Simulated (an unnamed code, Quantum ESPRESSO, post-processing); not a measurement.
# Pd(111), 5 layers: capacitance across a vacuum gap, part 4 of 6

How does the Fermi level of Pd(111), 5 layers move as charge is added against a counter-electrode?

Quantum ESPRESSO 7.5; plane-wave DFT, PBE, GBRV ultrasoft pseudopotentials; geometry by the unnamed code with PAW datasets.

So far. Step 6 (Ground state: charge 0.0098 e): The electrode's potential over the Fermi level goes from 5.269 to 6.735 eV, the far face's from 5.239 to 5.238 eV. Step 7 (SCF with pw.x: charge 0.0197 e): The electrode's potential over the Fermi level goes from 6.735 to 8.227 eV, the far face's from 5.238 to 5.236 eV.

## 8. Self-consistent run: charge 0.0393 e

q5.in reads:

```
&control
  prefix = 'q5'
  outdir = './out'
  pseudo_dir = './pseudo'
  calculation = 'scf'
  tprnfor = .true.
/
&system
  ibrav = 0
  nat = 5
  ntyp = 1
  ecutwfc = 40
  ecutrho = 200
  occupations = 'smearing'
  smearing = 'mv'
  degauss = 0.02
  assume_isolated = 'esm'
  esm_bc = 'bc3'
  tot_charge = 0.0393
/
&electrons
  conv_thr = 1e-08
  mixing_beta = 0.4
  electron_maxstep = 120
  mixing_mode = 'local-TF'
  startingpot = 'file'
/
ATOMIC_SPECIES
  Pd  106.4200  pd_pbe_v1.4.uspp.F.UPF
CELL_PARAMETERS angstrom
  2.75064537883287 0.00000000000000 0.00000000000000
  1.37532268941643 2.38212877487154 0.00000000000000
  0.00000000000000 0.00000000000000 23.98357018860000
ATOMIC_POSITIONS crystal
  Pd  0.666666666667 0.666666666667 -0.168788670282
  Pd  0.000000000000 0.000000000000 -0.075145708482
  Pd  0.333333333333 0.333333333333 0.018497253318
  Pd  0.666666666667 0.666666666667 0.114365407980
  Pd  0.000000000000 -0.000000000000 0.210483880467
K_POINTS automatic
  12 12 1 0 0 0
```

Command:

```bash
$ cp -r out/q4.save out/q5.save
$ OMP_NUM_THREADS=1 mpirun -n 4 pw.x -nk 4 -in q5.in > q5.out
```

Log:

```text
[banner, memory and clock lines left out]
Program PWSCF v.7.5 starts
[...]
Message from routine setup:
[...]
number of electrons       =        79.96
     number of Kohn-Sham states=           48
     kinetic-energy cutoff     =      40.0000  Ry
     charge density cutoff     =     200.0000  Ry
[...]
number of k points=    19  Marzari-Vanderbilt smearing, width (Ry)=  0.0200
[...]
Dense  grid:    50587 G-vectors     FFT dimensions: (  24,  24, 216)
[...]
The initial density is read from file :
[...]
negative rho (up, down):  4.179E-01 0.000E+00
     Starting wfcs are   60 randomized atomic wfcs
[...]
negative rho (up, down):  4.192E-01 0.000E+00
[...]
estimated scf accuracy    <      20.61152797 Ry
[...]
negative rho (up, down):  4.194E-01 0.000E+00
[...]
estimated scf accuracy    <       1.15183594 Ry
[...]
negative rho (up, down):  4.196E-01 0.000E+00
[...]
estimated scf accuracy    <       0.26749127 Ry
[...]
negative rho (up, down):  4.195E-01 0.000E+00
[...]
estimated scf accuracy    <       0.20552340 Ry
[...]
negative rho (up, down):  4.192E-01 0.000E+00
[...]
estimated scf accuracy    <       0.19644665 Ry
[...]
negative rho (up, down):  4.184E-01 0.000E+00
[...]
estimated scf accuracy    <       0.21838386 Ry
[...]
negative rho (up, down):  4.182E-01 0.000E+00
[...]
estimated scf accuracy    <       0.17939344 Ry
[...]
negative rho (up, down):  4.180E-01 0.000E+00
[...]
estimated scf accuracy    <       0.47637621 Ry
[...]
negative rho (up, down):  4.178E-01 0.000E+00
[...]
estimated scf accuracy    <       0.33011555 Ry
[...]
negative rho (up, down):  4.179E-01 0.000E+00
[...]
estimated scf accuracy    <       0.04149174 Ry
[...]
negative rho (up, down):  4.180E-01 0.000E+00
[...]
estimated scf accuracy    <       0.02275546 Ry
[...]
negative rho (up, down):  4.180E-01 0.000E+00
[...]
estimated scf accuracy    <       0.00986719 Ry
[...]
negative rho (up, down):  4.179E-01 0.000E+00
[...]
estimated scf accuracy    <       0.01241033 Ry
[...]
negative rho (up, down):  4.179E-01 0.000E+00
[...]
estimated scf accuracy    <       0.00099101 Ry
[...]
negative rho (up, down):  4.178E-01 0.000E+00
[...]
estimated scf accuracy    <       0.00285782 Ry
[...]
negative rho (up, down):  4.178E-01 0.000E+00
[...]
estimated scf accuracy    <       0.00112209 Ry
[...]
negative rho (up, down):  4.179E-01 0.000E+00
[...]
estimated scf accuracy    <       0.00002492 Ry
[...]
negative rho (up, down):  4.179E-01 0.000E+00
[...]
estimated scf accuracy    <       0.00125594 Ry
[...]
negative rho (up, down):  4.180E-01 0.000E+00
[...]
estimated scf accuracy    <       0.00009444 Ry
[...]
negative rho (up, down):  4.180E-01 0.000E+00
[...]
estimated scf accuracy    <       0.00002172 Ry
[...]
negative rho (up, down):  4.180E-01 0.000E+00
[...]
estimated scf accuracy    <       0.00004629 Ry
[...]
negative rho (up, down):  4.180E-01 0.000E+00
[...]
estimated scf accuracy    <       0.00000961 Ry
[...]
negative rho (up, down):  4.180E-01 0.000E+00
[...]
estimated scf accuracy    <       0.00000331 Ry
[...]
negative rho (up, down):  4.180E-01 0.000E+00
[...]
estimated scf accuracy    <       0.00000033 Ry
[...]
negative rho (up, down):  4.180E-01 0.000E+00
[...]
estimated scf accuracy    <       0.00000062 Ry
[...]
negative rho (up, down):  4.180E-01 0.000E+00
[...]
estimated scf accuracy    <       0.00000052 Ry
[...]
negative rho (up, down):  4.180E-01 0.000E+00
[...]
estimated scf accuracy    <       0.00000082 Ry
[...]
negative rho (up, down):  4.180E-01 0.000E+00
[...]
estimated scf accuracy    <       0.00000012 Ry
[...]
negative rho (up, down):  4.180E-01 0.000E+00
[...]
estimated scf accuracy    <       0.00000017 Ry
[...]
negative rho (up, down):  4.180E-01 0.000E+00
[...]
the Fermi energy is   -11.2155 ev
!    total energy              =    -993.40438254 Ry
     estimated scf accuracy    <          5.8E-09 Ry
     smearing contrib. (-TS)   =      -0.00004648 Ry
     internal energy E=F+TS    =    -993.40433606 Ry
[...]
one-electron contribution = -125509.20338279 Ry
     hartree contribution      =   62736.26918894 Ry
     xc contribution           =    -156.68612047 Ry
     ewald contribution        =   61936.21597826 Ry
     convergence has been achieved in  30 iterations
     negative rho (up, down):  4.180E-01 0.000E+00
[...]
Total force =     0.017707     Total SCF correction =     0.000867
[...]
```

Numbers from this step:

```
Fermi energy                                                   : -11.22 eV
vacuum line at the lower end of the cell, over the Fermi level : 5.226 eV
slope of the potential above                                   : 1.081 eV/Å
vacuum line at the upper end of the cell, over the Fermi level : 11.21 eV
```

The electrode's potential over the Fermi level goes from 8.227 to 11.213 eV, the far face's from 5.236 to 5.226 eV.

Gauss's law asks for a slope of 180.95 q/A = 1.085 eV/Å in the gap; the run gives 1.081.

Each curve counts from the Fermi level of its own run.

The potential energy (potential at -0.0197 e) oscillates, so the rows of the table below give means over windows of 2.28 Å about each position, cut where the curve ends. Its maxima inside the range that stand out by 2 % of the span (Å: eV): -2.9: 0.770, -0.7: 0.625, 1.6: 0.999, 3.9: 1.30, 7.2: 4.76. Its minima: -4.0: -11.9, -1.8: -12.1, 0.4: -12.1, 2.8: -12.1, 5.0: -11.9.

The runs together. The potential energy by z; means over each step:

```csv
z (Å),potential at -0.0197 e (eV),potential at -0.0098 e (eV),potential at 0 e (eV),potential at 0.0098 e (eV),potential at 0.0197 e (eV),potential at 0.0393 e (eV)
-10.85,5.24,5.24,5.24,5.24,5.24,5.23
-8.57,5.24,5.24,5.24,5.24,5.23,5.23
-6.29,4.80,4.80,4.79,4.79,4.79,4.78
-4.01,-5.53,-5.53,-5.53,-5.53,-5.53,-5.54
-1.73,-5.89,-5.89,-5.89,-5.89,-5.89,-5.90
0.55,-5.86,-5.85,-5.86,-5.86,-5.86,-5.86
2.83,-5.73,-5.73,-5.73,-5.73,-5.73,-5.73
5.11,-5.36,-5.36,-5.36,-5.36,-5.36,-5.35
7.39,4.47,4.70,4.93,5.18,5.44,5.97
9.67,3.63,4.44,5.27,6.11,6.97,8.70
```

## 9. Potential against charge, and the capacitance

Numbers from this step:

| Property | Result |
| --- | --- |
| mean capacitance (straight-line fit) | 1.630 μF/cm² |
| effective gap ε₀/C | 5.432 Å |

Table of electrode's potential less the Fermi level by charge of the slab:

```csv
charge of the slab (1e13 e/cm²),electrode's potential less the Fermi level (eV)
-3.01,2.37
-1.50,3.82
0.00,5.27
1.50,6.73
3.01,8.23
6.00,11.2
```

Differential capacitance against charge of the slab:

```csv
charge of the slab (1e13 e/cm²),differential capacitance (μF/cm²)
-2.25,1.67
-0.75,1.65
0.75,1.63
2.25,1.62
4.50,1.61
```

## 10. SCF with pw.x: constant Fermi level -5.5 eV

GC-SCF turns the question round: the Fermi level is set (gcscf_mu, against the electrode) and the charge is found.

mu0.in, as its differences from the input of step 8:

```diff
@@ -1,3 +1,3 @@
 &control
-  prefix = 'q5'
+  prefix = 'mu0'
   outdir = './out'
@@ -18,10 +18,14 @@
   esm_bc = 'bc3'
-  tot_charge = 0.0393
+  lgcscf = .true.
+  gcscf_mu = -5.5
+  gcscf_conv_thr = 0.001
 /
 &electrons
-  conv_thr = 1e-08
-  mixing_beta = 0.4
-  electron_maxstep = 120
-  mixing_mode = 'local-TF'
-  startingpot = 'file'
+  conv_thr = 1e-09
+  mixing_beta = 0.2
+  electron_maxstep = 160
+  mixing_mode = 'TF'
+  diagonalization = 'rmm-davidson'
+  diago_rmm_conv = .false.
+  diago_full_acc = .true.
 /
```

Command:

```bash
$ OMP_NUM_THREADS=1 mpirun -n 4 pw.x -nk 4 -in mu0.in > mu0.out
```

Log:

```text
[banner, memory and clock lines left out]
Program PWSCF v.7.5 starts
[citation notice left out]

[...]
Message from routine iosys:
[...]
Message from routine setup:
[...]
bravais-lattice index     =            0
     lattice parameter (alat)  =       5.1980  a.u.
     unit-cell volume          =    1060.4990 (a.u.)^3
     number of atoms/cell      =            5
     number of atomic types    =            1
     number of electrons       =        80.00
     number of Kohn-Sham states=           48
     kinetic-energy cutoff     =      40.0000  Ry
     charge density cutoff     =     200.0000  Ry
     scf convergence threshold =      1.0E-09
     mixing beta               =       0.2000
     number of iterations used =            8  TF        mixing
     Exchange-correlation=  SLA  PW   PBX  PBC
                           (   1   4   3   4   0   0   0)

     Effective Screening Medium Method
     Boundary Conditions: Vacuum-Slab-Metal
     total charge in unit cell        =   0.0000
     grid points for fit at edges     =        4

     >>>>> Grand-Canonical SCF is activated <<<<<
     Initial Total Charge  =     0.000000 e
     Target Fermi Energy   =    -5.500000 eV
     Thr. of Fermi Energy  =     0.001000 eV
     Wave-shift of Kerker  =     0.400000 bohr^-1
     Wave-shift of Hartree =     1.500000 bohr^-1
     Mixing Rate of Fermi  =     0.050000

[...]
PseudoPot. # 1 for Pd read from file:
     ./pseudo/pd_pbe_v1.4.uspp.F.UPF
     Pseudo is Ultrasoft + core correction, Zval = 16.0
     Generated by new atomic code, or converted to UPF format
     Using radial grid of  887 points,  6 beta functions with:
                l(1) =   0
                l(2) =   0
                l(3) =   1
                l(4) =   1
                l(5) =   2
                l(6) =   2
     Q(r) pseudized with  8 coefficients,  rinner =    1.130   1.130   1.130
                                                       1.130   1.130

     atomic species   valence    mass     pseudopotential
     Pd               16.00   106.42000     Pd( 1.00)

      6 Sym. Ops. (no inversion) found

[...]
number of k points=    19  Marzari-Vanderbilt smearing, width (Ry)=  0.0200
[...]
Dense  grid:    50587 G-vectors     FFT dimensions: (  24,  24, 216)

     Smooth grid:    36327 G-vectors     FFT dimensions: (  24,  24, 192)

     Initial potential from superposition of free atoms

     starting charge      77.5000, renormalised to      80.0000

     negative rho (up, down):  4.156E-01 0.000E+00
     Starting wfcs are   60 randomized atomic wfcs

     Self-consistent Calculation

     iteration #  1     ecut=    40.00 Ry     beta= 0.20
     Davidson diagonalization with overlap
     ethr =  1.00E-05,  avg # of iterations = 81.7

     negative rho (up, down):  4.019E-01 0.000E+00

     total energy              =    -991.45557885 Ry
     estimated scf accuracy    <       5.17027152 Ry

     total charge of GC-SCF    =       0.04579700 e
     the Fermi energy          =       1.15329832 eV
                        (error :       6.65329832 eV)

     iteration #  2     ecut=    40.00 Ry     beta= 0.20
[...]
negative rho (up, down):  4.006E-01 0.000E+00

[...]
total energy              =    -989.50223714 Ry
     estimated scf accuracy    <       4.15619150 Ry

     total charge of GC-SCF    =       0.02788432 e
     the Fermi energy          =     -12.47448848 eV
                        (error :       6.97448848 eV)

     iteration #  3     ecut=    40.00 Ry     beta= 0.20
     RMM-DIIS diagonalization
     c_bands:  2 eigenvalues not converged
     c_bands:  2 eigenvalues not converged
     c_bands:  3 eigenvalues not converged
     c_bands:  6 eigenvalues not converged
     c_bands:  6 eigenvalues not converged
[...]
negative rho (up, down):  4.000E-01 0.000E+00

[...]
total energy              =    -992.98169508 Ry
     estimated scf accuracy    <       4.78095791 Ry

     total charge of GC-SCF    =       0.02680900 e
     the Fermi energy          =      -1.61554588 eV
                        (error :       3.88445412 eV)

     iteration #  4     ecut=    40.00 Ry     beta= 0.20
     RMM-DIIS diagonalization
     c_bands:  1 eigenvalues not converged
     c_bands:  2 eigenvalues not converged
     c_bands:  3 eigenvalues not converged
     c_bands:  3 eigenvalues not converged
     c_bands:  3 eigenvalues not converged
[...]
negative rho (up, down):  4.011E-01 0.000E+00

[...]
total energy              =    -993.84745019 Ry
     estimated scf accuracy    <       1.34419657 Ry

     total charge of GC-SCF    =       0.01835183 e
     the Fermi energy          =      -5.03849506 eV
                        (error :       0.46150494 eV)

     iteration #  5     ecut=    40.00 Ry     beta= 0.20
[...]
negative rho (up, down):  4.043E-01 0.000E+00

[...]
total energy              =    -993.16052180 Ry
     estimated scf accuracy    <       1.36004711 Ry

     total charge of GC-SCF    =       0.02392090 e
     the Fermi energy          =      -2.85840637 eV
                        (error :       2.64159363 eV)

     iteration #  6     ecut=    40.00 Ry     beta= 0.20
     RMM-DIIS diagonalization
     c_bands:  1 eigenvalues not converged
     c_bands:  1 eigenvalues not converged
     c_bands:  1 eigenvalues not converged
     c_bands:  2 eigenvalues not converged
[...]
negative rho (up, down):  4.047E-01 0.000E+00

[...]
total energy              =    -993.61717317 Ry
     estimated scf accuracy    <       0.72262941 Ry

     total charge of GC-SCF    =       0.02155004 e
     the Fermi energy          =      -6.63278710 eV
                        (error :       1.13278710 eV)

[...]
iteration # 50     ecut=    40.00 Ry     beta= 0.20
[...]
c_bands:  1 eigenvalues not converged
[...]
negative rho (up, down):  4.180E-01 0.000E+00

[...]
total energy              =    -993.42862862 Ry
     estimated scf accuracy    <          1.9E-09 Ry

     total charge of GC-SCF    =       0.00147923 e
     the Fermi energy          =      -5.49975711 eV
                        (error :       0.00024289 eV)

     iteration # 51     ecut=    40.00 Ry     beta= 0.20
     RMM-DIIS diagonalization
     c_bands:  2 eigenvalues not converged
     c_bands:  1 eigenvalues not converged
     c_bands:  2 eigenvalues not converged
     c_bands:  2 eigenvalues not converged
     c_bands:  2 eigenvalues not converged
[...]
negative rho (up, down):  4.180E-01 0.000E+00

[...]
total energy              =    -993.42853634 Ry
     estimated scf accuracy    <          4.0E-09 Ry

     total charge of GC-SCF    =       0.00149502 e
     the Fermi energy          =      -5.49970494 eV
                        (error :       0.00029506 eV)

     iteration # 52     ecut=    40.00 Ry     beta= 0.20
     RMM-DIIS diagonalization
     c_bands:  1 eigenvalues not converged
     c_bands:  2 eigenvalues not converged
     c_bands:  2 eigenvalues not converged
     c_bands:  2 eigenvalues not converged
     c_bands:  3 eigenvalues not converged
[...]
negative rho (up, down):  4.180E-01 0.000E+00

[...]
total energy              =    -993.42850835 Ry
     estimated scf accuracy    <          7.5E-09 Ry

     total charge of GC-SCF    =       0.00149921 e
     the Fermi energy          =      -5.50000971 eV
                        (error :       0.00000971 eV)

     iteration # 53     ecut=    40.00 Ry     beta= 0.20
     RMM-DIIS diagonalization
     c_bands:  1 eigenvalues not converged
     c_bands:  1 eigenvalues not converged
     c_bands:  2 eigenvalues not converged
     c_bands:  2 eigenvalues not converged
     c_bands:  2 eigenvalues not converged
[...]
negative rho (up, down):  4.180E-01 0.000E+00

[...]
End of self-consistent calculation

          k = 0.0000 0.0000 0.0000 (  4507 PWs)   bands (ev):

   -55.5333 -55.3617 -55.2455 -55.2455 -55.2409 -55.2082 -55.2082 -55.1628
   -55.1628 -54.9204 -54.9204 -54.8742 -54.8742 -54.8133 -54.7389 -12.2841
   -11.4540 -10.7751 -10.5128 -10.3810  -8.4502  -8.3370  -8.2881  -8.2881
    -8.1993  -8.1993  -8.0790  -8.0790  -7.9021  -7.8568  -7.8568  -7.7870
    -7.7870  -6.7392  -6.7392  -6.6940  -6.5773  -6.5773  -6.2327  -6.2327
    -5.7840  -5.7840  -5.5815  -5.5815  -4.8422  -4.1648  -0.6053  -0.0749

          k = 0.0000 0.0962 0.0000 (  4509 PWs)   bands (ev):

   -55.5271 -55.3626 -55.2636 -55.2515 -55.2481 -55.2232 -55.2129 -55.1831
   -55.1678 -54.9413 -54.9255 -54.8952 -54.8793 -54.8112 -54.7367 -12.0637
   -11.2416 -10.5868 -10.3220 -10.1937  -8.5626  -8.4875  -8.4013  -8.1929
    -8.1453  -8.1341  -8.0957  -8.0212  -7.9378  -7.8910  -7.7994  -7.7277
    -7.6522  -7.2367  -6.8506  -6.8478  -6.5644  -6.5163  -6.2446  -6.2355
    -6.1240  -5.7839  -5.5729  -5.5305  -4.2039  -3.3814  -0.4234   0.1211

[...]
the Fermi energy is    -5.4999 ev

!    total energy              =    -993.42816637 Ry
     estimated scf accuracy    <          5.0E-10 Ry

!    total charge of GC-SCF    =       0.00157201 e
     smearing contrib. (-TS)   =      -0.00008805 Ry
     internal energy E=F+TS    =    -993.42807831 Ry

     The total energy is F=E-TS. E is the sum of the following terms:
     one-electron contribution = -125542.80156747 Ry
     hartree contribution      =   62769.86145235 Ry
     xc contribution           =    -156.70330597 Ry
     ewald contribution        =   61936.21597826 Ry
     pot.stat. contrib. (-muN) =      -0.00063547 Ry

     convergence has been achieved in  53 iterations

     negative rho (up, down):  4.180E-01 0.000E+00

     Forces acting on atoms (cartesian axes, Ry/au):

     atom    1 type  1   force =     0.00000000    0.00000000   -0.01329652
     atom    2 type  1   force =     0.00000000    0.00000000    0.00329308
     atom    3 type  1   force =     0.00000000    0.00000000    0.01060665
     atom    4 type  1   force =     0.00000000    0.00000000   -0.00130808
     atom    5 type  1   force =     0.00000000    0.00000000    0.00074956

     Total force =     0.017390     Total SCF correction =     0.000434

[...]
```

Numbers from this step:

* Fermi energy: -5.500 eV
* charge found by GC-SCF: 0.001572 e
* vacuum line at the lower end of the cell, over the Fermi level: 5.232 eV
* slope of the potential above: 0.04322 eV/Å
* vacuum line at the upper end of the cell, over the Fermi level: 5.500 eV

Electrostatic potential energy of an electron; zero at the Fermi level. Potential energy, planar mean against z:

```csv
z (Å),"potential energy, planar mean (eV)"
-11.5,5.23
-11.0,5.23
-10.5,5.23
-10.0,5.23
-9.5,5.23
-9.0,5.23
-8.5,5.23
-8.0,5.23
-7.5,5.23
-7.0,5.21
-6.5,5.16
-6.0,4.96
-5.5,4.18
-5.0,0.737
-4.5,-7.73
-4.0,-11.9
-3.5,-6.29
-3.0,0.690
-2.5,-3.89
-2.0,-11.2
-1.5,-10.1
-1.0,-2.21
-0.5,-0.434
0.0,-8.23
0.5,-12.0
1.0,-6.42
1.5,0.725
2.0,-3.03
2.5,-10.7
3.0,-10.6
3.5,-2.72
4.0,1.07
4.5,-6.18
5.0,-11.9
5.5,-7.70
6.0,0.777
6.5,4.22
7.0,5.02
7.5,5.24
8.0,5.31
8.5,5.34
9.0,5.37
9.5,5.39
10.0,5.41
10.5,5.44
11.0,5.46
11.5,5.48
```

Gauss's law asks for a slope of 180.95 q/A = 0.043 eV/Å in the gap; the run gives 0.043.

(Continued in part 5 of 6.)

[Logs are printed without paths, hosts, clocks, repeated set-up lines and the standing remarks that a program may print on its own settings, such as how far it seeks lower states.]

[Hosts, paths, dates, database ids (printed as entryN), source tags and the programs' standing remarks are cut or masked in the printed files.]

[Maps of the electrostatic potential energy from the unnamed code leave out the sawtooth potential of an applied field or a dipole correction, so their vacuum need not be flat; planar profiles and work functions include it.]
